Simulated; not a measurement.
# One crystal, many levels of theory: Ge5H2 (hydrogen-terminated (110) film, 5 layers), part 2 of 2

Wanted: a ladder of band gaps for Ge5H2 (hydrogen-terminated (110) film, 5 layers), cheapest first.

Density functionals, hybrids and G0W0, plane waves, PAW. Known limits of the many-body steps: not at the basis limit; coarse mesh for a sheet; no spin-orbit coupling.

So far. Step 3 (PBEsol+SOC on the 6×4×1 mesh): The gap stands −0.01 eV against PBEsol. Step 4 (HSE06 on the 6×4×1 mesh): The gap stands +0.72 eV against PBEsol.

In doubt: masses and optical values from hybrid runs of this build are listed as unsure (step 6), which bears on the screening that GW takes from such a start.

**5. G0W0@PBEsol, 4×4×1 mesh, 1475 empty bands, screening to 75 eV, PAW set soft_1 files**

G0W0 replaces the xc potential by the self-energy, built once from these orbitals. Only a window of levels is corrected, while the sums run over the empty bands that the input names. This step takes PAW set soft_1 files.

This step: G0W0 on PBEsol, plane waves, PAW; PAW set soft_1.

input.yaml

```yaml
crystal:
  lattice:
    - [4.000810168, 0.0, 0.0]
    - [0.0, 5.658, 0.0]
    - [0.0, 0.0, 44.2]
  atoms:
    - { symbol: Ge, position: [0.0, 0.0029421802, 0.4100844888] }
    - { symbol: Ge, position: [0.0, 0.7500327669, 0.4547781632] }
    - { symbol: Ge, position: [0.5, 0.4999672331, 0.4547781632] }
    - { symbol: Ge, position: [0.5, 0.2470578198, 0.4100844888] }
    - { symbol: Ge, position: [0.0, -0.0002244837, 0.5] }
    - { symbol: Ge, position: [0.0, 0.7500327669, 0.5452218368] }
    - { symbol: Ge, position: [0.5, 0.4999672331, 0.5452218368] }
    - { symbol: Ge, position: [0.5, 0.2502244837, 0.5] }
    - { symbol: Ge, position: [0.0, 0.0029421802, 0.5899155112] }
    - { symbol: Ge, position: [0.5, 0.2470578198, 0.5899155112] }
    - { symbol: H, position: [0.0, 0.8436833107, 0.381492143] }
    - { symbol: H, position: [0.5, 0.4063166893, 0.381492143] }
    - { symbol: H, position: [0.0, 0.8436833107, 0.618507857] }
    - { symbol: H, position: [0.5, 0.4063166893, 0.618507857] }
  periodic: [true, true, false]
kpoints:
  mp_grid: { grid: [4, 4, 1] }
hamiltonian:
  xc: pbesol
  pseudopotentials: { kind: paw, paw: { folder: soft_1 }, xc_functional: pbe }
scf:
  occupations: { method: fixed }
  convergence: { dr2_threshold: 1.0e-10 }
gw:
  n_empty_bands: 1475
  ecut_chi: 75.0
  qp_bands: [v4, c4]
  qp_kpoints: band_edges
  screening: { model: contour_deformation }
```

Command:

```bash
> dft run input.yaml --threads 3 --pin off --max-ram 92160MiB --backend cuda --events-out ev --progress --plain --runs-dir out --devices 1 --max-vram 13GiB
```

Numbers of over 12 decimals in the logs are rounded to 6 here.

Output:

```text
GPUs: using 1 of 1 available (devices: 1).
[...]
GPU FFT provider: cuFFT
GPU libraries: cuBLAS 13.8.2, cuFFT 12.4.0, cuSOLVER 12.3.4
Crystal: 14 atoms, lattice volume = 1000.537 Å³
Basis set: ecut = 420 eV, 19689 PW (Γ)
Bands: 87, of which v1, the nominal top of the filled ones, is band 72 counted from 1 (71 counted from 0)
Symmetry: 8 space group operations
[...]
k-points: 9 of 16
[...]
0    76     -2.4913    -6.4132    -3.5410   -10.1782  0.7530    -2.2655    -2.2674  root
[...]
8    73     -2.9665    -9.6599    -3.4444   -13.5332  0.7444    -2.5307    -2.5377  root
     8    74     -2.9665    -9.6599    -3.4444   -13.5332  0.7444    -2.5307    -2.5377  root
     8    75     -1.2790    -8.6362    -4.1004   -13.2222  0.7305    -0.7827    -0.7934  root
     8    76     -1.2790    -8.6362    -4.1004   -13.2222  0.7305    -0.7827    -0.7934  root
[key lines of the parts left out:]
SCF converged after 12 iterations
Free energy (F): -42596.278973 eV
Fermi energy:    -4.257446 eV
```

The job ended after 1.9 min (1 × NVIDIA H100 80GB HBM3 (shared by 6 runs) with 3 threads of AMD EPYC 7R13 (Zen 3), shared host; peak memory 9.3 GiB).

This step gave:

```
bands summed                                 : 1547
plane waves in the screening matrix          : 1437
G0W0 gap on the mesh                         : 1.462 eV
k of the valence top                         : 0, 0, 0
k of the conduction bottom                   : 0, -0.5, 0
starting gap on the mesh                     : 0.6707 eV
least direct G0W0 gap on the computed points : 1.605 eV
```

The gap on the mesh goes from 0.67 eV to 1.46 eV, a correction of +0.79 eV. Between the two edge states, bare exchange in place of the xc potential would open the gap by 4.99 eV, and correlation takes back 4.20 eV.

**6. G0W0@HSE06, 4×4×1 mesh, 685 empty bands, screening to 45 eV, PAW set soft_1 files**

The same correction from a different start measures what one shot leaves open. Bands and cutoff are not those of the step before, so part of the change comes from them.

This step: G0W0 on HSE06, plane waves, PAW; PAW set soft_1.

Edit input.yaml of step 5 so:

```diff
@@ -24,10 +24,9 @@
 hamiltonian:
-  xc: pbesol
-  pseudopotentials: { kind: paw, paw: { folder: soft_1 }, xc_functional: pbe }
+  xc: hse06
+  pseudopotentials: { kind: paw, paw: { folder: soft_1 } }
 scf:
   occupations: { method: fixed }
-  convergence: { dr2_threshold: 1.0e-10 }
 gw:
-  n_empty_bands: 1475
-  ecut_chi: 75.0
+  n_empty_bands: 685
+  ecut_chi: 45
   qp_bands: [v4, c4]
```

Output:

```text
GPUs: using 1 of 1 available (devices: 1).
[...]
GPU FFT provider: cuFFT
GPU libraries: cuBLAS 13.8.2, cuFFT 12.4.0, cuSOLVER 12.3.4
Crystal: 14 atoms, lattice volume = 1000.537 Å³
Basis set: ecut = 420 eV, 19689 PW (Γ)
Bands: 87, of which v1, the nominal top of the filled ones, is band 72 counted from 1 (71 counted from 0)
Symmetry: 8 space group operations
[...]
k-points: 9 of 16
[...]
0    75     -2.4040    -7.3629    -3.3785   -11.0709  0.7815    -2.0723    -2.0745  root
     0    76     -2.1766    -6.0131    -3.1733    -9.3778  0.7944    -1.9845    -1.9852  root
[...]
8    73     -2.5866    -9.3036    -3.0899   -12.8876  0.7856    -2.0882    -2.0926  root
     8    74     -2.5866    -9.3036    -3.0899   -12.8876  0.7856    -2.0882    -2.0926  root
     8    75     -0.8049    -8.2986    -3.5948   -12.3725  0.7694    -0.3199    -0.3258  root
     8    76     -0.8049    -8.2986    -3.5948   -12.3725  0.7694    -0.3199    -0.3258  root
[key lines of the parts left out:]
Free energy (F): -43021.224339 eV
Fermi energy:    -4.633050 eV
```

Run time: 8.9 min. Hardware: 1 × NVIDIA H100 80GB HBM3 (shared by 6 runs) with 3 threads; peak memory 5.8 GiB.

Numbers from this step:

| Quantity | Value |
| --- | --- |
| bands summed | 757 |
| plane waves in the screening matrix | 683 |
| G0W0 gap on the mesh | 1.843 eV |
| k of the valence top | 0, 0, 0 |
| k of the conduction bottom | 0, 0, 0 |
| starting gap on the mesh | 1.432 eV |
| least direct G0W0 gap on the computed points | 1.843 eV |

Against the run with 4×4×1 mesh, 1475 empty bands, screening to 75 eV, PAW set soft_1 files on PBEsol, the gap moves by +0.38 eV, while the start moved by +0.76 eV.

**7. The ladder**

Times are wall times on 1 × NVIDIA H100 80GB HBM3 (shared by 6 runs) with 3 threads of AMD EPYC 7R13 (Zen 3), shared host, good to a factor of about two. G0W0 rows are gaps on the mesh, lowered by the amount that the mesh misses the start's edges, a rough step that assumes the same correction there, and left as they are where G0W0 moved an edge. Each GW time includes its own self-consistent start, and the row with a band path holds that path's cost.

| level | mesh | empty bands, cutoff | gap (eV) | least direct gap (eV) | time |
| --- | --- | --- | --- | --- | --- |
| PBEsol | 6×4×1 | - | 0.68 | 1.02 | 14 s |
| PBEsol+SOC | 6×4×1 | - | 0.67 | 1.00 | 19 s |
| HSE06 | 6×4×1 | - | 1.40 | 1.64 | 2 min |
| G0W0@PBEsol | 4×4×1 | 1475, 75 eV | 1.46 | - | 1.9 min |
| G0W0@HSE06 | 4×4×1 | 685, 45 eV | 1.84 | - | 8.9 min |

**8. Summary of results**

* PBEsol: 0.68 eV
* PBEsol+SOC: 0.67 eV
* HSE06: 1.40 eV
* G0W0@PBEsol: 1.46 eV (1547 bands)
* G0W0@HSE06: 1.84 eV (757 bands)
* how G0W0 is read: gap on the mesh, lowered by the amount that the mesh misses the start's edges, a rough step that assumes the same correction there
* known limits: not at the basis limit; coarse mesh for a sheet; no spin-orbit coupling

In words: The lowest rung within 0.25 eV of G0W0@PBEsol is HSE06 (1.40 eV), though that yardstick moves with the start of G0W0. Of the functionals, HSE06 lies nearest G0W0@PBEsol (−0.06 eV). The G0W0 values span 0.38 eV over their starting points, which themselves span 0.76 eV; the highest and lowest are at different counts of bands, so the spread is not like for like. Spin-orbit coupling changes the PBEsol gap by −0.01 eV; only rows marked SOC hold it. G0W0 puts an edge on another state, which the coupling can shift by another amount. The G0W0 rows differ in bands and cutoff, so their differences hold a basis part of either sign. Bands and cutoff are finite, so the gap is not at the basis limit. The miss can reach some tenths of an eV and take either sign; the mesh is an error of its own. In a film the band edges may be surface states, so its gap need not approach the bulk's. At these cutoffs the gaps of films stand short of the band limit, often by tenths of an eV, while the trend with thickness is less touched. The mesh in the plane is coarse for a sheet; gap and any exciton binding can still move on denser ones.

[Paths, hosts, dates, memory and timing lines, banners, echoed tables and standing remarks are left out of the program output.]

[Logs are printed without paths, hosts, clocks, repeated set-up lines and the standing remarks that a program may print on its own settings, such as how far it seeks lower states.]

[Runs of the session that timed out or met a known fault of the program may be left out.]

[Cells called generated may have been cut or substituted from an entry of the Crystallography Open Database or the Materials Project.]

[Hosts, paths, dates, database ids (printed as entryN), source tags and the programs' standing remarks are cut or masked in the printed files.]
